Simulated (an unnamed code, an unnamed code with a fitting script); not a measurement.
# GaN (F-43m): converging an RPA energy

How far must mesh and response cutoff go for RPA on GaN (F-43m)?

Main program and level: unnamed code; EXX+RPA on LDA, plane waves, norm-conserving pseudopotentials.

In doubt: RPA on norm-conserving files with a d shell is listed as unsure, so the values of those runs are not to be relied on.

**1. The structure**

It takes space group F-43m (No. 216, cubic). Conventional cell: a = 4.507 Å, b = 4.507 Å, c = 4.507 Å, α = 90.00°, β = 90.00°, γ = 90.00°. Nearest to Ga lie 4 N at 1.95 Å. Nearest to N lie 4 Ga at 1.95 Å. Farther neighbours and most contacts between anions are not listed.

The cell and positions are those that the Materials Project relaxed with its own functionals (PBE, PBE+U or r2SCAN), kept fixed. This is not the form that GaN usually takes at ambient conditions.

**2. Base settings, 4×4×4 mesh, cutoffs to 160 eV, 105 empty bands**

The RPA correlation energy is summed at several response cutoffs, since it converges slowly from above.

File input.yaml:

```yaml
crystal:
  lattice:
    - [0.0, 2.25350061, 2.25350061]
    - [2.25350061, 0.0, 2.25350061]
    - [2.25350061, 2.25350061, 0.0]
  atoms:
    - { symbol: Ga, position: [0.0, 0.0, 0.0] }
    - { symbol: "N", position: [0.25, 0.25, 0.25] }
kpoints:
  mp_grid: { grid: [4, 4, 4] }
hamiltonian:
  xc: lda
  pseudopotentials: { kind: nc, xc_functional: pbe }
scf:
  occupations: { method: fixed }
  convergence: { dr2_threshold: 1.0e-09 }
output:
  rpa_energy:
    ecut_chi_ladder: [96, 112, 128, 144, 160]
    long_wavelength: optical_limit
    n_empty_bands: 105
basis:
  ecutwfc: 1240.0
  xc_grid: 3
```

On the command line:

```console
> dft run input.yaml --threads 8 --pin off --max-ram 18432MiB --backend cpu --events-out ev --progress --plain --runs-dir out
```

Log:

```text
Engine: dft, aarch64-unknown-linux-gnu
Pseudopotentials: kind: nc
Pseudopotential: Ga, nc, valence charge 13, recommended cutoff 1088.45545 eV (normal), Ga.nc.paw
Pseudopotential: N, nc, valence charge 5, recommended cutoff 1240 eV (normal), N.nc.paw
Functional definition: SPW92
  exchange = slater_x
  correlation = pw_c
Crystal: 2 atoms, lattice volume = 22.888 Å³
Basis set: ecut = 1240 eV, 2229 PW (Γ), exchange–correlation on 120×120×120 points (27 copies of the dense FFT grid, shifted against one another)
Bands: 13, of which v1, the nominal top of the filled ones, is band 9 counted from 1 (8 counted from 0)
Symmetry: 24 space group operations
Space group: F-43m (ITA 216), of the structure as read, at distance tolerance 2.8e-5 Å
k-points: 8 of 64 (time reversal used)
Non-local potential: Ga, projectors of the file, l = 0: 2, l = 1: 2, l = 2: 2
Non-local potential: N, projectors of the file, l = 0: 2, l = 1: 2
Initial density: superposition of atomic densities (chi_scale 0.1, normalization cell, long waves kept (reshape's long-wave potential 0.00 eV rms))
Initial wavefunctions: pseudopotential atomic-orbital guess
Functional: x = slater, c = lda
SCF iter   1: F=—  HF=-2366.558110 eV  |F-HF|=—  |Δ(HF+E_count)|=         —  Δρ=7.25e-2  dr2=1.48e0  ethr=3.10e-3  ⟨swp⟩=5.6  Hψ=552  notcnv=0  defer=14
preconditioner: auto → none  [insulator: Δε(μ)=2.169 eV  Ē_g=18.655 eV  n_scr=8 (ndim 8)  ℏωp=32.9 eV  f_vac=0.000  ε∞_Penn≈4.1]
SCF iter   2: F=—  HF=-2366.221477 eV  |F-HF|=—  |Δ(HF+E_count)|=   3.37e-1  Δρ=4.83e-2  dr2=3.27e-1  ethr=3.10e-3  ⟨swp⟩=2.9  Hψ=228  notcnv=0  defer=14
SCF iter   3: F=—  HF=-2366.135622 eV  |F-HF|=—  |Δ(HF+E_count)|=   8.59e-2  Δρ=1.51e-2  dr2=3.10e-2  ethr=1.81e-3  ⟨swp⟩=2.2  Hψ=171  notcnv=0  defer=14
SCF iter   4: F=—  HF=-2366.127157 eV  |F-HF|=—  |Δ(HF+E_count)|=   8.47e-3  Δρ=2.19e-3  dr2=4.92e-4  ethr=1.72e-4  ⟨swp⟩=2.0  Hψ=142  notcnv=0  defer=14
SCF iter   5: F=—  HF=-2366.127067 eV  |F-HF|=—  |Δ(HF+E_count)|=   9.00e-5  Δρ=3.07e-4  dr2=5.65e-6  ethr=2.73e-6  ⟨swp⟩=2.1  Hψ=181  notcnv=0  defer=14
SCF iter   6: F=—  HF=-2366.127068 eV  |F-HF|=—  |Δ(HF+E_count)|=   9.43e-7  Δρ=5.72e-5  dr2=3.28e-7  ethr=3.14e-8  ⟨swp⟩=2.6  Hψ=176  notcnv=0  defer=3
SCF iter   7: F=—  HF=-2366.127068 eV  |F-HF|=—  |Δ(HF+E_count)|=   7.16e-8  Δρ=6.46e-6  dr2=3.72e-9  ethr=1.82e-9  ⟨swp⟩=2.8  Hψ=171  notcnv=0
SCF iter   8: F=-2366.127068 eV  HF=-2366.127068 eV  |F-HF|=1.21e-10  |Δ(HF+E_count)|=  8.79e-10  Δρ=1.40e-6  dr2=1.90e-10  ethr=5.56e-12  ⟨swp⟩=4.8  Hψ=398  notcnv=0
SCF 1 converged in 8 iterations: F = -2366.127068 eV  dr2 = 1.90e-10
NSCF: frozen V_eff on 8 k-points
EXX+RPA screening: q 1/8 (q-point 5)
EXX+RPA screening: q 2/8 (q-point 6)
EXX+RPA screening: q 3/8 (q-point 2)
EXX+RPA screening: q 4/8
EXX+RPA screening: q 5/8 (q-point 8)
EXX+RPA screening: q 6/8 (q-point 3)
EXX+RPA screening: q 7/8
EXX+RPA screening: q 8/8 (q-point 1)
NSCF: frozen V_eff on 1 k-points
SCF converged after 8 iterations
Free energy (F): -2366.127068 eV
Harris-Foulkes:  -2366.127068 eV  (|F-HF|=1.21e-10)
Internal energy: -2366.127068 eV  (E = F + TS)
E sigma→0 (E₀):  -2366.127068 eV
Fermi energy:    10.355736 eV
--- Per-component energies (eV) ---
  E_band       = 6.306509
  E_kinetic    = 1896.324757
  E_local      = -1776.744216  (includes V_loc(G=0)·N_el)
  E_nonlocal   = -831.176658
  E_hartree    = 588.857759
  E_xc         = -655.953757
  E_vxc        = -459.813204  (∫ρ·V_xc dr)
  E_ewald      = -1587.434952
  E_smearing   = -0.000000  (= −TS)
  E_closure    = 0.000000  (closes the sum)
  Σ components = -2366.127068   (vs F -2366.127068, Δ=0.00e0)
--- Band table (eV; the first three rows and the last of 8) ---
  k-point 0: bands = [... 5 lower, -2.8098, 10.3557, 10.3557, 10.3557, 11.8357, 20.2882, 20.2882, 20.2882]
  k-point 1: bands = [... 5 lower, -2.7804, 6.3756, 9.8106, 9.8106, 14.1772, 18.8722, 20.7853, 20.7853]
  k-point 2: bands = [... 5 lower, -1.5562, 3.1096, 9.3445, 9.3445, 14.6610, 18.9625, 20.4343, 20.4343]
  k-point 7: bands = [... 5 lower, -0.8247, 4.4237, 6.5566, 6.5838, 16.4619, 18.4751, 20.3278, 21.2521]
--- EXX+RPA: 4×4×4 mesh (8 irreducible q, 154/512 k–q pairs), 114 bands' worth read of 119 solved (the sum completed by the states above those read; Γ's head and wings end at those read), 9 occupied, 13 to 15 frequency nodes, the response taken to reach 1104.9 eV, pair-density box ratio 4, q→0 included in E_x (Coulomb truncated on the Wigner–Seitz cell) and E_c (k·p head, wings) ---
  smallest occupied→empty transition 1.480e0 eV, smallest direct gap 1.480e0 eV
  indirect gap at most 1.480e0 eV, over 8 k-points of the mesh
  q→0 term of E_c: -0.116 eV. Its linear part alone, which the term's logarithm partly gives back, by the exact frequency integral: -0.253 eV, with the singular values of its first-order overlaps capped at one, above which no states can give them; of that, -0.015 eV (6.1 %) stands at the cap, where the true value lies between nought and that figure. Uncapped it would be -0.262 eV. The k-point off which, with its imag [...]
  bands read: the sum over 114 bands ends inside a degenerate multiplet in 1 slot, whose members it reads at an even weight; the widest, k=0: bands 114 to 116 (counted from 1) at 1/3 each
  E_x                     =      -249.053882 eV
  E_xc[n_v+n_c], E_xc[n_v] =      -655.953756, -310.199611 eV (parent functional, the pass's orbitals; any nonlocal part keeps n_c)
  E_c ladder  E_cut^χ (eV)   ⟨N_G⟩      E_cut^sphere (eV)      E_c (eV)
                   96.00       48.7             95.80        -22.544811
                  112.00       60.0            110.03        -24.433375
                  128.00       76.7            129.63        -26.587263
                  144.00       90.1            144.36        -27.919636
                  160.00      105.2            160.05        -29.129487
  E_c(E_cut→∞)            =       -34.544794 ± 0.403128 eV  (E_cut^-3/2 fit over 5 rungs)
  S(q), 6 of 7 wave vectors   |q| (1/Å)       S_0(q)   S_0 (bands read)   S_RPA(q)   (top rung; structure_factors; the frequency nodes sum S_0 to within 5.4e-10)
    ( 0.0000,  0.0000,  0.2500)    0.60366     0.061917           0.058083   0.032903
    ( 0.0000,  0.2500,  0.2500)    0.69705     0.081227           0.076112   0.043855
    ( 0.0000,  0.2500, -0.2500)    0.98577     0.144099           0.133836   0.083817
    ( 0.0000,  0.2500,  0.5000)    1.15592     0.185467           0.171328   0.112485
    ( 0.0000,  0.0000,  0.5000)    1.20732     0.194171           0.178736   0.119512
    ( 0.0000,  0.5000,  0.5000)    1.39409     0.245940           0.225309   0.157572
  core–valence xc dropped  : E_EXX =     -1959.227194 eV   E_EXX+RPA =     -1993.771988 eV
  core–valence xc semilocal: E_EXX =     -2304.981339 eV   E_EXX+RPA =     -2339.526133 eV
```

It took 6 s on 8 threads of Arm Neoverse V1, shared host; peak memory 0.77 GiB.

Numbers from this step:

* exact exchange energy: -249.0539 eV
* RPA correlation energy: -34.54 eV

Extrapolated from these cutoffs, the correlation energy is -17.27 eV per atom (fit error 0.20); such a limit moves with the range of cutoffs.

RPA ladder, by row:

| response cutoff (eV) | mean plane waves | sphere-equivalent cutoff (eV) | correlation energy (eV) |
| --- | --- | --- | --- |
| 96 | 48.73 | 95.8 | -22.54 |
| 112 | 59.98 | 110 | -24.43 |
| 128 | 76.7 | 129.6 | -26.59 |
| 144 | 90.14 | 144.4 | -27.92 |
| 160 | 105.2 | 160.1 | -29.13 |

**3. Base settings, 4×4×4 mesh, cutoffs to 160 eV, 110 empty bands, volume +5 %**

The cell differs from the one that the last finished run ended in (a 3.187 → 3.239 Å, b 3.187 → 3.239 Å, c 3.187 → 3.239 Å).

input.yaml, the sections that differ from step 2:

```yaml
crystal:
  lattice:
    - [0.0, 2.2904498101, 2.2904498101]
    - [2.2904498101, 0.0, 2.2904498101]
    - [2.2904498101, 2.2904498101, 0.0]
  atoms:
    - { symbol: Ga, position: [0.0, 0.0, 0.0] }
    - { symbol: "N", position: [0.25, 0.25, 0.25] }
output:
  rpa_energy:
    ecut_chi_ladder: [96, 112, 128, 144, 160]
    long_wavelength: optical_limit
    n_empty_bands: 110
# kpoints, hamiltonian, scf, basis: as in step 2
```

Log:

```text
[...]
Crystal: 2 atoms, lattice volume = 24.032 Å³
Basis set: ecut = 1240 eV, 2421 PW (Γ), exchange–correlation on 120×120×120 points (27 copies of the dense FFT grid, shifted against one another)
Bands: 13, of which v1, the nominal top of the filled ones, is band 9 counted from 1 (8 counted from 0)
Symmetry: 24 space group operations
[...]
k-points: 8 of 64 (time reversal used)
[...]
( 0.0000,  0.2500, -0.2500)    0.96987     0.142820           0.132975   0.082648
    ( 0.0000,  0.2500,  0.5000)    1.13727     0.183664           0.170099   0.110891
    ( 0.0000,  0.0000,  0.5000)    1.18784     0.192055           0.177245   0.117817
    ( 0.0000,  0.5000,  0.5000)    1.37161     0.243318           0.223522   0.155310
  core–valence xc dropped  : E_EXX =     -1959.109655 eV   E_EXX+RPA =     -1993.746042 eV
  core–valence xc semilocal: E_EXX =     -2304.833232 eV   E_EXX+RPA =     -2339.469620 eV
[key lines of the parts left out:]
SCF converged after 8 iterations
Free energy (F): -2366.055836 eV
Fermi energy:    9.583406 eV
```

It took 6.4 s on 8 threads; peak memory 0.83 GiB; 43 s of CPU time.

Numbers from this step:

```
exact exchange energy  : -248.0404 eV
RPA correlation energy : -34.64 eV
```

Extrapolated from these cutoffs, the correlation energy is -17.32 eV per atom (fit error 0.21); such a limit moves with the range of cutoffs.

RPA ladder, by row:

| response cutoff (eV) | mean plane waves | sphere-equivalent cutoff (eV) | correlation energy (eV) |
| --- | --- | --- | --- |
| 96 | 51.36 | 96.04 | -22.65 |
| 112 | 64.23 | 111.5 | -24.67 |
| 128 | 78.58 | 127.5 | -26.45 |
| 144 | 93.52 | 143.2 | -27.9 |
| 160 | 111.2 | 160.8 | -29.25 |

**4. Response cutoff, 4×4×4 mesh, cutoffs to 90 eV, 44 empty bands**

input.yaml, the sections that differ from step 3:

```yaml
crystal:
  lattice:
    - [0.0, 2.25350061, 2.25350061]
    - [2.25350061, 0.0, 2.25350061]
    - [2.25350061, 2.25350061, 0.0]
  atoms:
    - { symbol: Ga, position: [0.0, 0.0, 0.0] }
    - { symbol: "N", position: [0.25, 0.25, 0.25] }
output:
  rpa_energy:
    ecut_chi_ladder: [54, 63, 72, 81, 90]
    long_wavelength: optical_limit
    n_empty_bands: 44
# kpoints, hamiltonian, scf, basis: as in step 3
```

Log:

```text
[...]
Crystal: 2 atoms, lattice volume = 22.888 Å³
Basis set: ecut = 1240 eV, 2229 PW (Γ), exchange–correlation on 120×120×120 points (27 copies of the dense FFT grid, shifted against one another)
Bands: 13, of which v1, the nominal top of the filled ones, is band 9 counted from 1 (8 counted from 0)
Symmetry: 24 space group operations
[...]
k-points: 8 of 64 (time reversal used)
[...]
( 0.0000,  0.2500, -0.2500)    0.98577     0.144099           0.121478   0.085013
    ( 0.0000,  0.2500,  0.5000)    1.15592     0.185467           0.154339   0.114208
    ( 0.0000,  0.0000,  0.5000)    1.20732     0.194171           0.160241   0.121639
    ( 0.0000,  0.5000,  0.5000)    1.39409     0.245940           0.200619   0.160474
  core–valence xc dropped  : E_EXX =     -1959.227194 eV   E_EXX+RPA =     -1986.231946 eV
  core–valence xc semilocal: E_EXX =     -2304.981339 eV   E_EXX+RPA =     -2331.986091 eV
[key lines of the parts left out:]
SCF converged after 8 iterations
Free energy (F): -2366.127068 eV
Fermi energy:    10.355736 eV
```

The job ended after 3.5 s (8 threads; peak memory 0.44 GiB; 23 s of CPU time).

This step gave:

| Property | Result |
| --- | --- |
| exact exchange energy | -249.0539 eV |
| RPA correlation energy | -27.00 eV |

Extrapolated from these cutoffs, the correlation energy is -13.50 eV per atom (fit error 0.29); such a limit moves with the range of cutoffs.

**5. Response cutoff, 4×4×4 mesh, cutoffs to 90 eV, 46 empty bands, volume +5 %**

input.yaml, the sections that differ from step 4:

```yaml
crystal:
  lattice:
    - [0.0, 2.2904498101, 2.2904498101]
    - [2.2904498101, 0.0, 2.2904498101]
    - [2.2904498101, 2.2904498101, 0.0]
  atoms:
    - { symbol: Ga, position: [0.0, 0.0, 0.0] }
    - { symbol: "N", position: [0.25, 0.25, 0.25] }
output:
  rpa_energy:
    ecut_chi_ladder: [54, 63, 72, 81, 90]
    long_wavelength: optical_limit
    n_empty_bands: 46
# kpoints, hamiltonian, scf, basis: as in step 4
```

Log:

```text
[...]
Crystal: 2 atoms, lattice volume = 24.032 Å³
Basis set: ecut = 1240 eV, 2421 PW (Γ), exchange–correlation on 120×120×120 points (27 copies of the dense FFT grid, shifted against one another)
Bands: 13, of which v1, the nominal top of the filled ones, is band 9 counted from 1 (8 counted from 0)
Symmetry: 24 space group operations
[...]
k-points: 8 of 64 (time reversal used)
[...]
( 0.0000,  0.2500, -0.2500)    0.96987     0.142820           0.120942   0.083648
    ( 0.0000,  0.2500,  0.5000)    1.13727     0.183664           0.153566   0.112600
    ( 0.0000,  0.0000,  0.5000)    1.18784     0.192055           0.159268   0.119985
    ( 0.0000,  0.5000,  0.5000)    1.37161     0.243318           0.199496   0.158318
  core–valence xc dropped  : E_EXX =     -1959.109655 eV   E_EXX+RPA =     -1986.325221 eV
  core–valence xc semilocal: E_EXX =     -2304.833232 eV   E_EXX+RPA =     -2332.048799 eV
[key lines of the parts left out:]
SCF converged after 8 iterations
Free energy (F): -2366.055836 eV
Fermi energy:    9.583406 eV
```

It took 3.7 s on 8 threads; peak memory 0.46 GiB.

This step gave:

```
exact exchange energy  : -248.0404 eV
RPA correlation energy : -27.22 eV
```

Extrapolated from these cutoffs, the correlation energy is -13.61 eV per atom (fit error 0.33); such a limit moves with the range of cutoffs.

**6. Response cutoff, 4×4×4 mesh, cutoffs to 240 eV, 193 empty bands**

input.yaml, the sections that differ from step 5:

```yaml
crystal:
  lattice:
    - [0.0, 2.25350061, 2.25350061]
    - [2.25350061, 0.0, 2.25350061]
    - [2.25350061, 2.25350061, 0.0]
  atoms:
    - { symbol: Ga, position: [0.0, 0.0, 0.0] }
    - { symbol: "N", position: [0.25, 0.25, 0.25] }
output:
  rpa_energy:
    ecut_chi_ladder: [144, 168, 192, 216, 240]
    long_wavelength: optical_limit
    n_empty_bands: 193
# kpoints, hamiltonian, scf, basis: as in step 5
```

Log:

```text
[...]
Crystal: 2 atoms, lattice volume = 22.888 Å³
Basis set: ecut = 1240 eV, 2229 PW (Γ), exchange–correlation on 120×120×120 points (27 copies of the dense FFT grid, shifted against one another)
Bands: 13, of which v1, the nominal top of the filled ones, is band 9 counted from 1 (8 counted from 0)
Symmetry: 24 space group operations
[...]
k-points: 8 of 64 (time reversal used)
[...]
( 0.0000,  0.2500, -0.2500)    0.98577     0.144099           0.139181   0.083601
    ( 0.0000,  0.2500,  0.5000)    1.15592     0.185467           0.178679   0.112171
    ( 0.0000,  0.0000,  0.5000)    1.20732     0.194171           0.186752   0.119221
    ( 0.0000,  0.5000,  0.5000)    1.39409     0.245940           0.236006   0.157147
  core–valence xc dropped  : E_EXX =     -1959.227194 eV   E_EXX+RPA =     -1996.621256 eV
  core–valence xc semilocal: E_EXX =     -2304.981339 eV   E_EXX+RPA =     -2342.375401 eV
[key lines of the parts left out:]
SCF converged after 8 iterations
Free energy (F): -2366.127068 eV
Fermi energy:    10.355736 eV
```

Run time: 14 s. Hardware: 8 threads; peak memory 1.4 GiB.

This step gave:

* exact exchange energy: -249.0539 eV
* RPA correlation energy: -37.39 eV

Extrapolated from these cutoffs, the correlation energy is -18.70 eV per atom (fit error 0.09); such a limit moves with the range of cutoffs.

**7. Response cutoff, 4×4×4 mesh, cutoffs to 240 eV, 202 empty bands, volume +5 %**

input.yaml, the sections that differ from step 6:

```yaml
crystal:
  lattice:
    - [0.0, 2.2904498101, 2.2904498101]
    - [2.2904498101, 0.0, 2.2904498101]
    - [2.2904498101, 2.2904498101, 0.0]
  atoms:
    - { symbol: Ga, position: [0.0, 0.0, 0.0] }
    - { symbol: "N", position: [0.25, 0.25, 0.25] }
output:
  rpa_energy:
    ecut_chi_ladder: [144, 168, 192, 216, 240]
    long_wavelength: optical_limit
    n_empty_bands: 202
# kpoints, hamiltonian, scf, basis: as in step 6
```

Log:

```text
[...]
Crystal: 2 atoms, lattice volume = 24.032 Å³
Basis set: ecut = 1240 eV, 2421 PW (Γ), exchange–correlation on 120×120×120 points (27 copies of the dense FFT grid, shifted against one another)
Bands: 13, of which v1, the nominal top of the filled ones, is band 9 counted from 1 (8 counted from 0)
Symmetry: 24 space group operations
[...]
k-points: 8 of 64 (time reversal used)
[...]
( 0.0000,  0.2500, -0.2500)    0.96987     0.142820           0.138041   0.082414
    ( 0.0000,  0.2500,  0.5000)    1.13727     0.183664           0.177067   0.110566
    ( 0.0000,  0.0000,  0.5000)    1.18784     0.192055           0.184846   0.117470
    ( 0.0000,  0.5000,  0.5000)    1.37161     0.243318           0.233663   0.154871
  core–valence xc dropped  : E_EXX =     -1959.109655 eV   E_EXX+RPA =     -1996.549919 eV
  core–valence xc semilocal: E_EXX =     -2304.833232 eV   E_EXX+RPA =     -2342.273496 eV
[key lines of the parts left out:]
SCF converged after 8 iterations
Free energy (F): -2366.055836 eV
Fermi energy:    9.583406 eV
```

Wall time 16 s (8 threads); peak memory 1.5 GiB; 1.8 min of CPU time.

Numbers from this step:

- exact exchange energy: -248.0404 eV
- RPA correlation energy: -37.44 eV

Extrapolated from these cutoffs, the correlation energy is -18.72 eV per atom (fit error 0.09); such a limit moves with the range of cutoffs.

**8. Bands, 4×4×4 mesh, cutoffs to 160 eV, 12 empty bands**

input.yaml, the sections that differ from step 7:

```yaml
crystal:
  lattice:
    - [0.0, 2.25350061, 2.25350061]
    - [2.25350061, 0.0, 2.25350061]
    - [2.25350061, 2.25350061, 0.0]
  atoms:
    - { symbol: Ga, position: [0.0, 0.0, 0.0] }
    - { symbol: "N", position: [0.25, 0.25, 0.25] }
output:
  rpa_energy:
    ecut_chi_ladder: [96, 112, 128, 144, 160]
    long_wavelength: optical_limit
    n_empty_bands: 12
# kpoints, hamiltonian, scf, basis: as in step 7
```

Log:

```text
[...]
Crystal: 2 atoms, lattice volume = 22.888 Å³
Basis set: ecut = 1240 eV, 2229 PW (Γ), exchange–correlation on 120×120×120 points (27 copies of the dense FFT grid, shifted against one another)
Bands: 13, of which v1, the nominal top of the filled ones, is band 9 counted from 1 (8 counted from 0)
Symmetry: 24 space group operations
[...]
k-points: 8 of 64 (time reversal used)
[...]
( 0.0000,  0.2500, -0.2500)    0.98577     0.144099           0.100628   0.083754
    ( 0.0000,  0.2500,  0.5000)    1.15592     0.185467           0.125169   0.112398
    ( 0.0000,  0.0000,  0.5000)    1.20732     0.194171           0.128311   0.119428
    ( 0.0000,  0.5000,  0.5000)    1.39409     0.245940           0.156638   0.157437
  core–valence xc dropped  : E_EXX =     -1959.227194 eV   E_EXX+RPA =     -1994.062495 eV
  core–valence xc semilocal: E_EXX =     -2304.981339 eV   E_EXX+RPA =     -2339.816640 eV
[key lines of the parts left out:]
SCF converged after 8 iterations
Free energy (F): -2366.127068 eV
Fermi energy:    10.355736 eV
```

Elapsed: 3.3 s, on 8 threads; peak memory 0.35 GiB.

Numbers from this step:

```yaml
exact_exchange_energy: -249.0539 eV
rpa_correlation_energy: -34.84 eV
```

Extrapolated from these cutoffs, the correlation energy is -17.42 eV per atom (fit error 0.20); such a limit moves with the range of cutoffs.

[end of part 1 of 4]

[Paths, hosts, dates, memory and timing lines, banners, echoed tables and standing remarks are left out of the program output.]

[Logs are printed without paths, hosts, clocks, repeated set-up lines and the standing remarks that a program may print on its own settings, such as how far it seeks lower states.]

[Runs of the session that timed out or met a known fault of the program may be left out.]

[Hosts, paths, dates, database ids (printed as entryN), source tags and the programs' standing remarks are cut or masked in the printed files.]
